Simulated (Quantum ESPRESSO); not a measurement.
# ZrB2 (P6/mmm): phonons by linear response

How does ZrB2 (P6/mmm) vibrate, and is this structure a minimum?

Main program and level: Quantum ESPRESSO 7.5; DFT PBE, scalar-relativistic, plane waves, GBRV ultrasoft pseudopotentials.

### Step 1. Set-up

Symmetry: P6/mmm, No. 191, hexagonal system. Conventional cell: a = 3.170 Å, b = 3.170 Å, c = 3.533 Å, α = 90.00°, β = 90.00°, γ = 120.00°. Nearest to Zr lie 12 B at 2.54 Å. B has 3 B at 1.83 Å and 6 Zr at 2.54 Å nearest. Farther neighbours are not listed.

### Step 2. A first look

A cheap run with smearing and empty bands tells whether the crystal has a gap, which decides between fixed occupations and smearing later on.

Contents of probe.in:

```
 &control
    calculation='scf',
    prefix='x',
    outdir='./tmp',
    pseudo_dir='./pseudo',
    tprnfor=.true.,
    tstress=.true.,
    verbosity='high',
 /
 &system
    ibrav=4,
    celldm(1)=5.99043182,
    celldm(3)=1.11451104,
    nat=3,
    ntyp=2,
    ecutwfc=40.0,
    ecutrho=240.0,
    occupations='smearing',
    smearing='gaussian',
    degauss=0.01,
 /
 &electrons
    conv_thr=1.0d-07,
    mixing_beta=0.7,
    electron_maxstep=100,
 /
ATOMIC_SPECIES
 Zr     91.2240  Zr.upf
 B      10.8100  B.upf
ATOMIC_POSITIONS crystal
 Zr     0.000000000   0.000000000   0.000000000
 B      0.333333330   0.666666670   0.500000000
 B      0.666666670   0.333333330   0.500000000
K_POINTS automatic
 6 6 6 0 0 0
```

Run with:

```bash
OMP_NUM_THREADS=1 mpirun -n 4 pw.x -nk 4 -in probe.in > probe.out
```

Output:

```text
[banners, grids, parts of the stress and lines that vanish by symmetry left out]
Program PWSCF v.7.5
     bravais-lattice index     =            4
     lattice parameter (alat)  =       5.9904  a.u.
[...]
kinetic-energy cutoff     =      40.0000  Ry
     charge density cutoff     =     240.0000  Ry
     scf convergence threshold =      1.0E-07
[...]
Exchange-correlation=  SLA  PW   PBX  PBC
                           (   1   4   3   4   0   0   0)
[...]
24 Sym. Ops., with inversion, found
[...]
(     0          1          0      )
                  (     0          0          1      )
[...]
(  0.0000000  1.0000000  0.0000000 )
                  (  0.0000000  0.0000000  1.0000000 )
[...]
(     0         -1          0      )
                  (     0          0          1      )
[...]
(    -1          0          0      )
                  (     0          0          1      )
[...]
( -0.8660254 -0.5000000  0.0000000 )
                  (  0.0000000  0.0000000  1.0000000 )
[...]
number of k points=    28  Gaussian smearing, width (Ry)=  0.0100
[...]
End of self-consistent calculation
[...]
the Fermi energy is    15.5133 ev
!    total energy              =    -112.16060049 Ry
[...]
convergence has been achieved in   7 iterations
[...]
atom    1 type  1   force =     0.00000000    0.00000000    0.00000000
     atom    2 type  2   force =     0.00000000    0.00000000   -0.00000000
     atom    3 type  2   force =     0.00000000    0.00000000    0.00000000
[...]
Total force =     0.000000     Total SCF correction =     0.000000
[...]
total   stress  (Ry/bohr**3)                   (kbar)     P=        8.11
[...]
XML data file, charge density, pseudopotentials, collected wavefunctions

   JOB DONE.
```

Run time: 2.1 s. Hardware: 4 MPI ranks of AMD EPYC 7R13 (Zen 3), shared host; 7.6 s of CPU time.

Read from the output:

```yaml
volume_per_atom: 10.25 Å³
pressure: 0.8113 GPa
gap_on_the_k_mesh: 0 eV
```

No gap opens on this mesh, so smearing is kept; the start stands at 0.81 GPa.

### Step 3. Relaxation

The relaxation runs at a cutoff a fifth above that of the response, since stress converges more slowly with the basis than frequencies do. Forces and stress are brought to rest with tight thresholds.

Contents of relax.in:

```
 &control
    calculation='vc-relax',
    prefix='x',
    outdir='./tmp',
    pseudo_dir='./pseudo',
    tprnfor=.true.,
    tstress=.true.,
    forc_conv_thr=2.0d-05,
    etot_conv_thr=1.0d-07,
    nstep=40,
 /
 &system
    ibrav=4,
    celldm(1)=5.99043182,
    celldm(3)=1.11451104,
    nat=3,
    ntyp=2,
    ecutwfc=48,
    ecutrho=288.0,
    occupations='smearing',
    smearing='mv',
    degauss=0.02,
 /
 &electrons
    conv_thr=1.0d-11,
    mixing_beta=0.7,
    electron_maxstep=100,
 /
 &ions
 /
 &cell
    press_conv_thr=0.2,
 /
ATOMIC_SPECIES
 Zr     91.2240  Zr.upf
 B      10.8100  B.upf
ATOMIC_POSITIONS crystal
 Zr     0.000000000   0.000000000   0.000000000
 B      0.333333330   0.666666670   0.500000000
 B      0.666666670   0.333333330   0.500000000
K_POINTS automatic
 15 15 10 0 0 0
```

Run with:

```bash
OMP_NUM_THREADS=1 mpirun -n 4 pw.x -nk 4 -in relax.in > relax.out
```

Output:

```text
[banners, grids, parts of the stress and lines that vanish by symmetry left out]
[banner, memory and clock lines left out]
Program PWSCF v.7.5

[...]
kinetic-energy cutoff     =      48.0000  Ry
     charge density cutoff     =     288.0000  Ry
     scf convergence threshold =      1.0E-11
[...]
energy convergence thresh.=      1.0E-07
     force convergence thresh. =      2.0E-05
     press convergence thresh. =      2.0E-01
     Exchange-correlation=  SLA  PW   PBX  PBC
                           (   1   4   3   4   0   0   0)
[...]
24 Sym. Ops., with inversion, found
[...]
number of k points=   162  Marzari-Vanderbilt smearing, width (Ry)=  0.0200
[...]
End of self-consistent calculation
[...]
the Fermi energy is    15.8650 ev
!    total energy              =    -112.16437755 Ry
[...]
convergence has been achieved in  10 iterations
[...]
atom    1 type  1   force =    -0.00000000    0.00000000    0.00000000
     atom    2 type  2   force =     0.00000000    0.00000000    0.00000000
     atom    3 type  2   force =     0.00000000   -0.00000000    0.00000000
     Total force =     0.000000     Total SCF correction =     0.000000
[...]
total   stress  (Ry/bohr**3)                   (kbar)     P=        5.05
[...]
number of bfgs steps    =   0
[...]
CELL_PARAMETERS (alat=  5.99043182)
[...]
ATOMIC_POSITIONS (crystal)
Zr              -0.0000000000        0.0000000000        0.0000000000
B                0.3333333300        0.6666666700        0.5000000000
B                0.6666666700        0.3333333300        0.5000000000
[...]
New effective cutoffs (rho, wfc):  287.30   47.95
[...]
End of self-consistent calculation
[...]
the Fermi energy is    15.8229 ev
!    total energy              =    -112.16438942 Ry
[...]
convergence has been achieved in   6 iterations
[...]
atom    1 type  1   force =     0.00000000   -0.00000000    0.00000000
     atom    2 type  2   force =    -0.00000000   -0.00000000   -0.00000000
     atom    3 type  2   force =     0.00000000    0.00000000    0.00000000
     Total force =     0.000000     Total SCF correction =     0.000000
[...]
total   stress  (Ry/bohr**3)                   (kbar)     P=       -0.96
[...]
number of bfgs steps    =   1
[...]
CELL_PARAMETERS (alat=  5.99043182)
[...]
ATOMIC_POSITIONS (crystal)
Zr              -0.0000000000        0.0000000000        0.0000000000
[...]
New effective cutoffs (rho, wfc):  287.44   47.98
[...]
End of self-consistent calculation
[...]
the Fermi energy is    15.8268 ev
!    total energy              =    -112.16439082 Ry
[...]
convergence has been achieved in   6 iterations
[...]
atom    1 type  1   force =     0.00000000   -0.00000000    0.00000000
     atom    2 type  2   force =    -0.00000000   -0.00000000    0.00000000
     atom    3 type  2   force =     0.00000000    0.00000000    0.00000000
     Total force =     0.000000     Total SCF correction =     0.000000
[...]
total   stress  (Ry/bohr**3)                   (kbar)     P=       -0.26
[...]
number of bfgs steps    =   2
[...]
CELL_PARAMETERS (alat=  5.99043182)
[...]
ATOMIC_POSITIONS (crystal)
[...]
New effective cutoffs (rho, wfc):  287.50   47.99
[...]
End of self-consistent calculation
[...]
the Fermi energy is    15.8283 ev
!    total energy              =    -112.16439097 Ry
[...]
convergence has been achieved in   6 iterations
[...]
atom    1 type  1   force =     0.00000000   -0.00000000   -0.00000000
     atom    2 type  2   force =     0.00000000   -0.00000000   -0.00000000
     atom    3 type  2   force =    -0.00000000   -0.00000000   -0.00000000
     Total force =     0.000000     Total SCF correction =     0.000000
[...]
total   stress  (Ry/bohr**3)                   (kbar)     P=        0.00
[...]
number of bfgs steps    =   3
[...]
small trust_radius: resetting bfgs history
[...]
CELL_PARAMETERS (alat=  5.99043182)
[...]
ATOMIC_POSITIONS (crystal)
[...]
New effective cutoffs (rho, wfc):  287.50   47.99
[...]
End of self-consistent calculation
[...]
the Fermi energy is    15.8283 ev
!    total energy              =    -112.16439097 Ry
[...]
convergence has been achieved in   1 iterations
[...]
atom    1 type  1   force =     0.00000000   -0.00000000   -0.00000000
     atom    2 type  2   force =    -0.00000000   -0.00000000   -0.00000000
     atom    3 type  2   force =     0.00000000    0.00000000    0.00000000
     Total force =     0.000000     Total SCF correction =     0.000000
[...]
total   stress  (Ry/bohr**3)                   (kbar)     P=       -0.00
[...]
bfgs converged in   5 scf cycles and   4 bfgs steps
[...]
End of BFGS Geometry Optimization
     Final enthalpy           =    -112.1643909682 Ry
     File ./tmp/x.bfgs deleted, as requested
[...]
CELL_PARAMETERS (alat=  5.99043182)
[...]
ATOMIC_POSITIONS (crystal)
[...]
B                0.3333333300        0.6666666700        0.5000000000
B                0.6666666700        0.3333333300        0.5000000000
[...]
Final scf calculation at the relaxed structure.
[...]
kinetic-energy cutoff     =      48.0000  Ry
     charge density cutoff     =     288.0000  Ry
     scf convergence threshold =      1.0E-13
[...]
press convergence thresh. =      2.0E-01
     Exchange-correlation=  SLA  PW   PBX  PBC
                           (   1   4   3   4   0   0   0)
[...]
24 Sym. Ops., with inversion, found
[...]
number of k points=   162  Marzari-Vanderbilt smearing, width (Ry)=  0.0200
[...]
c_bands:  1 eigenvalues not converged
     c_bands:  1 eigenvalues not converged
[...]
End of self-consistent calculation
[...]
the Fermi energy is    15.8283 ev
!    total energy              =    -112.16439257 Ry
[...]
convergence has been achieved in  13 iterations
[...]
atom    1 type  1   force =     0.00000000   -0.00000000   -0.00000000
     atom    2 type  2   force =    -0.00000000    0.00000000    0.00000000
     atom    3 type  2   force =     0.00000000   -0.00000000   -0.00000000
     Total force =     0.000000     Total SCF correction =     0.000000
[...]
total   stress  (Ry/bohr**3)                   (kbar)     P=       -0.01
[...]
XML data file, charge density, pseudopotentials, collected wavefunctions
```

It took 33 s on 4 MPI ranks.

The steps of the relaxation:

```
step  energy less that of the first step (eV)  largest force (eV/Å)  pressure (GPa)  volume (Å³)
   1                                   0.0000                0.0000            0.51        30.75
   2                                  -0.0002                0.0000           -0.10        30.83
   3                                  -0.0002                0.0000           -0.03        30.82
   4                                  -0.0002                0.0000            0.00        30.81
   5                                  -0.0002                0.0000            0.00        30.81
   6                                  -0.0002                0.0000            0.00        30.81
```

```
conventional cell, symmetrised  before  after  change
                         a (Å)   3.170  3.170  +0.0 %
                         b (Å)   3.170  3.170  +0.0 %
                         c (Å)   3.533  3.540  +0.2 %
              volume (Å³/atom)   10.25  10.27  +0.2 %
```

Final coordinates:

```
CELL_PARAMETERS angstrom
3.17031 0.00000 0.00000
-1.58516 2.74557 0.00000
0.00000 0.00000 3.54017
ATOMIC_POSITIONS crystal
Zr 0.00000 0.00000 0.00000
B 0.33333 0.66667 0.50000
B 0.66667 0.33333 0.50000
```

The last row of the table of steps is pw.x's closing run on a basis chosen anew for the final cell, so its energy can jump.

Numbers from this step:

* volume per atom: 10.27 Å³
* pressure: -0.001 GPa

The volume changes by +0.2 % from the cell with which this run began.

### Step 4. Self-consistent run for the response

The response is built on this ground state, so it is converged far tighter than an energy would need. Smearing stays on, as the first look found no gap above 0.3 eV.

Contents of scf.in:

```
 &control
    calculation='scf',
    prefix='x',
    outdir='./tmp',
    pseudo_dir='./pseudo',
    tprnfor=.true.,
    tstress=.true.,
 /
 &system
    ibrav=4,
    celldm(1)=5.99102206,
    celldm(3)=1.11666211,
    nat=3,
    ntyp=2,
    ecutwfc=40.0,
    ecutrho=240.0,
    occupations='smearing',
    smearing='mv',
    degauss=0.02,
 /
 &electrons
    conv_thr=1.0d-12,
    mixing_beta=0.7,
    electron_maxstep=100,
 /
ATOMIC_SPECIES
 Zr     91.2240  Zr.upf
 B      10.8100  B.upf
ATOMIC_POSITIONS crystal
 Zr     0.000000000   0.000000000   0.000000000
 B      0.333333333   0.666666667   0.500000000
 B      0.666666667   0.333333333   0.500000000
K_POINTS automatic
 15 15 10 0 0 0
```

Run with:

```bash
OMP_NUM_THREADS=1 mpirun -n 4 pw.x -nk 4 -in scf.in > scf.out
```

Output:

```text
[banners, grids, parts of the stress and lines that vanish by symmetry left out]
[banner, memory and clock lines left out]
Program PWSCF v.7.5

[...]
kinetic-energy cutoff     =      40.0000  Ry
     charge density cutoff     =     240.0000  Ry
     scf convergence threshold =      1.0E-12
[...]
Exchange-correlation=  SLA  PW   PBX  PBC
                           (   1   4   3   4   0   0   0)
[...]
24 Sym. Ops., with inversion, found
[...]
number of k points=   162  Marzari-Vanderbilt smearing, width (Ry)=  0.0200
[...]
End of self-consistent calculation
[...]
the Fermi energy is    15.8285 ev
!    total energy              =    -112.16427733 Ry
[...]
convergence has been achieved in  12 iterations
[...]
atom    1 type  1   force =     0.00000000   -0.00000000   -0.00000000
     atom    2 type  2   force =     0.00000000    0.00000000    0.00000000
     atom    3 type  2   force =     0.00000000   -0.00000000    0.00000000
     Total force =     0.000000     Total SCF correction =     0.000000
[...]
total   stress  (Ry/bohr**3)                   (kbar)     P=        0.23
[...]
XML data file, charge density, pseudopotentials, collected wavefunctions
```

The job ended after 6 s (4 MPI ranks).

Numbers from this step:

* pressure: 0.02267 GPa

The cell stands at 0.023 GPa, close enough for phonons.

### Step 5. Levels on a dense mesh

The coupling is a sum over pairs of states at the Fermi level and needs a much denser mesh than the density does.

scf_fit.in, as its differences from scf.in of step 4:

```diff
@@ -19,5 +19,6 @@
     degauss=0.02,
+    la2F=.true.,
  /
  &electrons
-    conv_thr=1.0d-12,
+    conv_thr=1.0d-10,
     mixing_beta=0.7,
@@ -33,2 +34,2 @@
 K_POINTS automatic
- 15 15 10 0 0 0
+ 30 30 20 0 0 0
```

Run with:

```bash
OMP_NUM_THREADS=1 mpirun -n 4 pw.x -nk 4 -in scf_fit.in > scf_fit.out
```

Output:

```text
[banners, grids, parts of the stress and lines that vanish by symmetry left out]
[banner, memory and clock lines left out]
Program PWSCF v.7.5

[...]
kinetic-energy cutoff     =      40.0000  Ry
     charge density cutoff     =     240.0000  Ry
     scf convergence threshold =      1.0E-10
[...]
Exchange-correlation=  SLA  PW   PBX  PBC
                           (   1   4   3   4   0   0   0)
[...]
24 Sym. Ops., with inversion, found
[...]
number of k points=  1001  Marzari-Vanderbilt smearing, width (Ry)=  0.0200
[...]
End of self-consistent calculation
[...]
the Fermi energy is    15.8879 ev
!    total energy              =    -112.16421281 Ry
[...]
convergence has been achieved in  10 iterations
[...]
atom    1 type  1   force =     0.00000000   -0.00000000    0.00000000
     atom    2 type  2   force =     0.00000000    0.00000000    0.00000000
     atom    3 type  2   force =     0.00000000    0.00000000    0.00000000
     Total force =     0.000000     Total SCF correction =     0.000000
[...]
total   stress  (Ry/bohr**3)                   (kbar)     P=        0.41
[...]
XML data file, charge density, pseudopotentials, collected wavefunctions
```

Elapsed: 24 s, on 4 MPI ranks; 97 s of CPU time.

Numbers from this step:

```yaml
pressure: 0.041 GPa
```

### Step 6. Self-consistent run for the response

The run on the dense mesh left its levels for the electron-phonon sums; ph.x needs the ground state on the coarse mesh, so pw.x runs once more in the same folder.

scf.in is that of step 4.

Run with:

```bash
OMP_NUM_THREADS=1 mpirun -n 4 pw.x -nk 4 -in scf.in > scf.out
```

Output:

```text
[banners, grids, parts of the stress and lines that vanish by symmetry left out]
[banner, memory and clock lines left out]
Program PWSCF v.7.5

[...]
kinetic-energy cutoff     =      40.0000  Ry
     charge density cutoff     =     240.0000  Ry
     scf convergence threshold =      1.0E-12
[...]
Exchange-correlation=  SLA  PW   PBX  PBC
                           (   1   4   3   4   0   0   0)
[...]
24 Sym. Ops., with inversion, found
[...]
number of k points=   162  Marzari-Vanderbilt smearing, width (Ry)=  0.0200
[...]
End of self-consistent calculation
[...]
the Fermi energy is    15.8285 ev
!    total energy              =    -112.16427733 Ry
[...]
convergence has been achieved in  12 iterations
[...]
atom    1 type  1   force =     0.00000000    0.00000000    0.00000000
     atom    2 type  2   force =     0.00000000    0.00000000    0.00000000
     atom    3 type  2   force =     0.00000000    0.00000000    0.00000000
     Total force =     0.000000     Total SCF correction =     0.000000
[...]
total   stress  (Ry/bohr**3)                   (kbar)     P=        0.23
[...]
XML data file, charge density, pseudopotentials, collected wavefunctions
```

Wall time 6.1 s (4 MPI ranks).

Read from the output:

* pressure: 0.02267 GPa

(Part 1 of 4 ends here.)

[Host names and launcher messages were left out of these logs when they were recorded.]

[Logs are printed without paths, hosts, clocks, repeated set-up lines and the standing remarks that a program may print on its own settings, such as how far it seeks lower states.]

[Hosts, paths, dates, database ids (printed as entryN), source tags and the programs' standing remarks are cut or masked in the printed files.]
